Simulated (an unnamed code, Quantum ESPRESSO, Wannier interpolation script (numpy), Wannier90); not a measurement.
# free-standing square Co monolayer, spacing 2.65 A: anomalous Hall and Nernst conductivities from Wannier functions, part 2 of 3

Aim: the intrinsic anomalous Hall and Nernst conductivities of free-standing square Co monolayer, spacing 2.65 A, and how far they are converged.

Quantum ESPRESSO and Wannier90; PBE, plane waves, spinors with spin–orbit coupling; Wannier interpolation.

So far. Step 2 (The state with spin–orbit coupling): The run ends ferromagnetic, in the typed pattern. Step 6 (A changed input): The number of functions must equal the number of projections that were written, unless a subset of them is selected.

**7. Wannier90**

Level of this step: PBE plane-wave DFT on spinors with spin-orbit coupling, PseudoDojo norm-conserving fully relativistic potentials; Wannier functions (Wannier90).

The subspace is chosen for smoothness across the zone with the frozen states kept; with no localisation steps the functions are the projections of the trial orbitals on that subspace.

The input, w.win:

```
num_wann = 18
num_bands = 81
exclude_bands = 1-8
dis_win_max = 25.93
dis_froz_max = 1.2
dis_num_iter = 100
dis_conv_tol = 1e-7
dis_mix_ratio = 0.8
num_iter = 0
conv_tol = 1e-6
conv_window = 4
num_print_cycles = 50
guiding_centres = true
spinors = true
spn_formatted = true
write_u_matrices = true
begin projections
f=0.000000,0.000000,0.500000:s;p;d
end projections
begin unit_cell_cart
ang
 2.65000000 0.00000000 0.00000000
 0.00000000 2.65000000 0.00000000
 0.00000000 0.00000000 14.00000000
end unit_cell_cart
begin atoms_frac
Co 0.00000000 0.00000000 0.50000000
end atoms_frac
mp_grid = 5 5 1
begin kpoints
 0.0000000000 0.0000000000 0.0000000000
 0.0000000000 0.2000000000 0.0000000000
 0.0000000000 0.4000000000 0.0000000000
 ... (the rest of the uniform mesh)
end kpoints
```

Run with:

```
OMP_NUM_THREADS=1 mpirun -n 2 wannier90.x w > wannier90.out
```

Log:

```text
[excerpt: banners, tables of k-points and intermediate centres left out]
                                    SYSTEM
                                    ------
                              Lattice Vectors (Ang)
                    a_1     2.650000   0.000000   0.000000
                    a_2     0.000000   2.650000   0.000000
                    a_3     0.000000   0.000000  14.000000
                   Unit Cell Volume:      98.31500  (Ang^3)
                        Reciprocal-Space Vectors (Ang^-1)
                    b_1     2.371013   0.000000   0.000000
                    b_2     0.000000   2.371013   0.000000
                    b_3     0.000000   0.000000   0.448799
 *----------------------------------------------------------------------------*
 |   Site       Fractional Coordinate          Cartesian Coordinate (Ang)     |
 +----------------------------------------------------------------------------+
 | co   1   0.00000   0.00000   0.50000   |    0.00000   0.00000   7.00000    |
 *----------------------------------------------------------------------------*
                                ------------
                                K-POINT GRID
                                ------------
             Grid size =  5 x  5 x  1      Total points =   25
 *---------------------------------- MAIN ------------------------------------*
 |  Number of Wannier Functions               :                18             |
 |  Number of Objective Wannier Functions     :                18             |
 |  Number of input Bloch states              :                81             |
 |  Output verbosity (1=low, 5=high)          :                 1             |
[... cut ...]
 |  Iter     Omega_I(i-1)      Omega_I(i)      Delta (frac.)    Time   |<-- DIS
 +---------------------------------------------------------------------+<-- DIS
[... further iterations ...]
             <<<      Delta < 1.000E-07  over  3 iterations     >>>
             <<< Disentanglement convergence criteria satisfied >>>
        Final Omega_I    14.45925919 (Ang^2)
 +----------------------------------------------------------------------------+
 Writing checkpoint file w.chk... done
 *------------------------------- WANNIERISE ---------------------------------*
[... further iterations ...]
 | Iter  Delta Spread     RMS Gradient      Spread (Ang^2)  |<-- CONV
 +--------------------------------------------------------------------+<-- CONV
 Initial State
      0     0.234E+02     0.0000000000       23.4417100632  <-- CONV
 Final State
  WF centre and spread    1  (  0.000000, -0.000000,  7.000000 )     1.88674786
  WF centre and spread    2  (  0.000000,  0.000000,  7.000000 )     1.93109399
  WF centre and spread    3  (  0.000000,  0.000000,  7.000000 )     2.66548067
  WF centre and spread    4  ( -0.000000,  0.000000,  7.000000 )     2.77879516
  WF centre and spread    5  (  0.000000, -0.000000,  7.000000 )     2.17830521
  WF centre and spread    6  (  0.000000, -0.000000,  7.000000 )     2.23484602
  WF centre and spread    7  ( -0.000000, -0.000000,  7.000000 )     2.17830521
  WF centre and spread    8  ( -0.000000, -0.000000,  7.000000 )     2.23484602
  WF centre and spread    9  ( -0.000000,  0.000000,  7.000000 )     0.51554591
  WF centre and spread   10  ( -0.000000,  0.000000,  7.000000 )     0.60060622
  WF centre and spread   11  ( -0.000000,  0.000000,  7.000000 )     0.49735785
  WF centre and spread   12  ( -0.000000, -0.000000,  7.000000 )     0.56232606
  WF centre and spread   13  (  0.000000,  0.000000,  7.000000 )     0.49735785
  WF centre and spread   14  (  0.000000,  0.000000,  7.000000 )     0.56232606
  WF centre and spread   15  (  0.000000,  0.000000,  7.000000 )     0.51988093
  WF centre and spread   16  (  0.000000,  0.000000,  7.000000 )     0.53525495
  WF centre and spread   17  ( -0.000000, -0.000000,  7.000000 )     0.49958700
  WF centre and spread   18  ( -0.000000, -0.000000,  7.000000 )     0.56304710
  Sum of centres and spreads (  0.000000, -0.000000,126.000000 )    23.44171006
         Spreads (Ang^2)       Omega I      =    14.459259193
        ================       Omega D      =     0.000045513
                               Omega OD     =     8.982405357
    Final Spread (Ang^2)       Omega Total  =    23.441710063
 Writing checkpoint file w.chk... done
 *---------------------------------------------------------------------------*
 |                               PLOTTING                                    |
 *---------------------------------------------------------------------------*
 All done: wannier90 exiting
```

Read from the output:

```yaml
gauge_invariant_spread: 14.46 Å²
diagonal_spread: 4.55e-5 Å²
off_diagonal_spread: 8.982 Å²
total_spread: 23.44 Å²
```

**8. Check of the interpolation**

Before any sum the model is held against the path.

The input, w.win:

```
(the same file with)
geninterp = true
```

Run with:

```
OMP_NUM_THREADS=1 postw90.x w > geninterp.out
```

Log:

```text
[excerpt: banners, tables of k-points and intermediate centres left out]
                                    SYSTEM
                                    ------
                              Lattice Vectors (Ang)
                    a_1     2.650000   0.000000   0.000000
                    a_2     0.000000   2.650000   0.000000
                    a_3     0.000000   0.000000  14.000000
                   Unit Cell Volume:      98.31500  (Ang^3)
                        Reciprocal-Space Vectors (Ang^-1)
                    b_1     2.371013   0.000000   0.000000
                    b_2     0.000000   2.371013   0.000000
                    b_3     0.000000   0.000000   0.448799
 *----------------------------------------------------------------------------*
 |   Site       Fractional Coordinate          Cartesian Coordinate (Ang)     |
 +----------------------------------------------------------------------------+
 | co   1   0.00000   0.00000   0.50000   |    0.00000   0.00000   7.00000    |
 *----------------------------------------------------------------------------*
 *-------------------------------- POSTW90 -----------------------------------*
 |  Number of Wannier Functions               :                18             |
 |  Number of electrons per state             :                 1             |
 |  Scissor shift applied to conduction bands :             0.000             |
 |  Number of valence bands                   :       not defined             |
 |  Fermi energy (eV)                         :             0.000             |
 |  Output verbosity (1=low, 5=high)          :                 1             |
 |  Timing Level (1=low, 5=high)              :                 1             |
 |  Optimisation (0=memory, 3=speed)          :                 3             |
[... cut ...]
 *----------------------------------------------------------------------------*
 *----------------------------------------------------------------------------*
 *------------------------Generic Band Interpolation--------------------------*
 |  Compute Properties at given k-points      :                 T             |
 |  Calculate band gradients                  :                 F             |
 |  Write data into a single file             :                 T             |
 *----------------------------------------------------------------------------*
 *---------------------------------- K-MESH ----------------------------------*
 +----------------------------------------------------------------------------+
 |                    Distance to Nearest-Neighbour Shells                    |
 |                    ------------------------------------                    |
 |          Shell             Distance (Ang^-1)          Multiplicity         |
 |          -----             -----------------          ------------         |
 +----------------------------------------------------------------------------+
 | The b-vectors are chosen automatically                                     |
 | The following shells are used:                       1,  2                 |
 +----------------------------------------------------------------------------+
 |                        Shell   # Nearest-Neighbours                        |
 |                        -----   --------------------                        |
 |                          1               2                                 |
 |                          2               4                                 |
 +----------------------------------------------------------------------------+
 | Completeness relation is fully satisfied [Eq. (B1), PRB 56, 12847 (1997)]  |
 +----------------------------------------------------------------------------+
 |                  b_k Vectors (Ang^-1) and Weights (Ang^2)                  |
 |                  ----------------------------------------                  |
 |            No.         b_k(x)      b_k(y)      b_k(z)        w_b           |
 |            ---        --------------------------------     --------        |
 +----------------------------------------------------------------------------+
 |                           b_k Directions (Ang^-1)                          |
 |                           -----------------------                          |
 |            No.           x           y           z                         |
 |            ---        --------------------------------                     |
 +----------------------------------------------------------------------------+
 Reading restart information from file w.chk :
 written on   at 22:29:09 ... done
 *---------------------------------------------------------------------------*
 |                      Generic Band Interpolation routines                  |
 *---------------------------------------------------------------------------*
 |                                All done.                                  |
 *---------------------------------------------------------------------------*
 All done: postw90 exiting
```

Wannier model against the run's bands. The electronic bands at the labelled points (eV, zero at the Fermi level; # counts the bands kept):

```
  point     #6     #7     #8     #9    #10   #11   #12   #13
      Γ  -1.74  -1.68  -1.52  -0.32   0.24  0.32  0.89  1.01
halfway  -1.95  -1.73  -1.08  -0.65  -0.02  0.33  0.80  2.80
      X  -1.60  -1.09   0.30   0.38   0.46  1.68  1.75  2.67
halfway  -0.89  -0.81  -0.36  -0.20   0.45  3.25  3.63  3.85
      M  -0.76  -0.70  -0.61   0.57   1.17  6.55  6.60  6.67
halfway  -1.93  -1.16  -0.59  -0.59  -0.18  0.20  0.58  6.11
      Γ  -1.74  -1.68  -1.52  -0.32   0.24  0.32  0.89  1.01
```

The same for DFT:

```
point     #6     #7     #8     #9   #10   #11   #12   #13
    Γ  -1.74  -1.68  -1.52  -0.32  0.24  0.32  0.89  1.01
    X  -1.57  -1.11   0.31   0.38  0.46  1.07  1.16  2.73
    M  -0.75  -0.70  -0.61   0.60  1.17  5.65  5.73  5.77
    Γ  -1.74  -1.68  -1.52  -0.32  0.24  0.32  0.89  1.01
```

This step gave:

* miss along the path near the Fermi energy, r.m.s.: 0.07 eV
* miss along the path near the Fermi energy, largest: 0.6075 eV

**9. Hall conductivity by postw90**

postw90 sums the same curvature point by point at zero temperature, here on a coarse mesh as a check of size and sign.

The input, w.win:

```
(the same file with)
berry = true
berry_task = ahc
berry_kmesh = 60 60 1
berry_curv_adpt_kmesh = 3
berry_curv_adpt_kmesh_thresh = 50
fermi_energy_min = -2.7971
fermi_energy_max = -0.7971
fermi_energy_step = 0.1
```

Run with:

```
OMP_NUM_THREADS=1 mpirun -n 2 postw90.x w > ahc.out
```

Log:

```text
[excerpt: banners, tables of k-points and intermediate centres left out]
                                    SYSTEM
                                    ------
                              Lattice Vectors (Ang)
                    a_1     2.650000   0.000000   0.000000
                    a_2     0.000000   2.650000   0.000000
                    a_3     0.000000   0.000000  14.000000
                   Unit Cell Volume:      98.31500  (Ang^3)
                        Reciprocal-Space Vectors (Ang^-1)
                    b_1     2.371013   0.000000   0.000000
                    b_2     0.000000   2.371013   0.000000
                    b_3     0.000000   0.000000   0.448799
 *----------------------------------------------------------------------------*
 |   Site       Fractional Coordinate          Cartesian Coordinate (Ang)     |
 +----------------------------------------------------------------------------+
 | co   1   0.00000   0.00000   0.50000   |    0.00000   0.00000   7.00000    |
 *----------------------------------------------------------------------------*
 *-------------------------------- POSTW90 -----------------------------------*
 |  Number of Wannier Functions               :                18             |
 |  Number of electrons per state             :                 1             |
 |  Scissor shift applied to conduction bands :             0.000             |
 |  Number of valence bands                   :       not defined             |
 |  Fermi energy     :      21 steps from   -2.797 to   -0.797 eV             |
 |  Output verbosity (1=low, 5=high)          :                 1             |
 |  Timing Level (1=low, 5=high)              :                 1             |
 |  Optimisation (0=memory, 3=speed)          :                 3             |
[... cut ...]
 ==========    -0.0000     0.0000    22.5137
 Fermi energy (ev):   -1.7971
  Points triggering refinement:    0( 0.00%)
 AHC (S/cm)       x          y          z
 ==========    -0.0000     0.0000    52.3260
 Fermi energy (ev):   -1.6971
  Points triggering refinement:    0( 0.00%)
 AHC (S/cm)       x          y          z
 ==========    -0.0000     0.0000    94.0664
 Fermi energy (ev):   -1.5971
  Points triggering refinement:    4( 0.11%)
 AHC (S/cm)       x          y          z
 ==========     0.0000     0.0000   159.1955
 Fermi energy (ev):   -1.4971
  Points triggering refinement:   32( 0.89%)
 AHC (S/cm)       x          y          z
 ==========    -0.0000     0.0000  -150.3843
 Fermi energy (ev):   -1.3971
  Points triggering refinement:    8( 0.22%)
 AHC (S/cm)       x          y          z
 ==========     0.0000     0.0000   111.2024
 Fermi energy (ev):   -1.2971
  Points triggering refinement:   16( 0.44%)
 AHC (S/cm)       x          y          z
 ==========     0.0000     0.0000   481.2818
 Fermi energy (ev):   -1.1971
  Points triggering refinement:    4( 0.11%)
 AHC (S/cm)       x          y          z
 ==========     0.0000     0.0000   124.3613
 Fermi energy (ev):   -1.0971
  Points triggering refinement:    4( 0.11%)
 AHC (S/cm)       x          y          z
 ==========     0.0000     0.0000    86.7086
 Fermi energy (ev):   -0.9971
  Points triggering refinement:    0( 0.00%)
 AHC (S/cm)       x          y          z
 ==========     0.0000     0.0000    51.5552
 Fermi energy (ev):   -0.8971
  Points triggering refinement:    0( 0.00%)
 AHC (S/cm)       x          y          z
 ==========     0.0000     0.0000    41.0052
 Fermi energy (ev):   -0.7971
  Points triggering refinement:    0( 0.00%)
 AHC (S/cm)       x          y          z
 ==========     0.0000    -0.0000    35.6919
 All done: postw90 exiting
```

(Part 2 of 3 ends here.)

[Logs and program files are shortened in this print: banners, set-up blocks, solver, clock and traceback lines can be left out without a mark of their own.]

[Logs are printed without paths, hosts, clocks, repeated set-up lines and the standing remarks that a program may print on its own settings, such as how far it seeks lower states.]

[Hosts, paths, dates, database ids (printed as entryN), source tags and the programs' standing remarks are cut or masked in the printed files.]

[Where a cell is said to come from a database of computed structures, the database is the Materials Project.]

[Lattice constants of own cells that a recipe calls measured were typed without a cited source.]

[This study's Quantum ESPRESSO runs used version 7.5.]
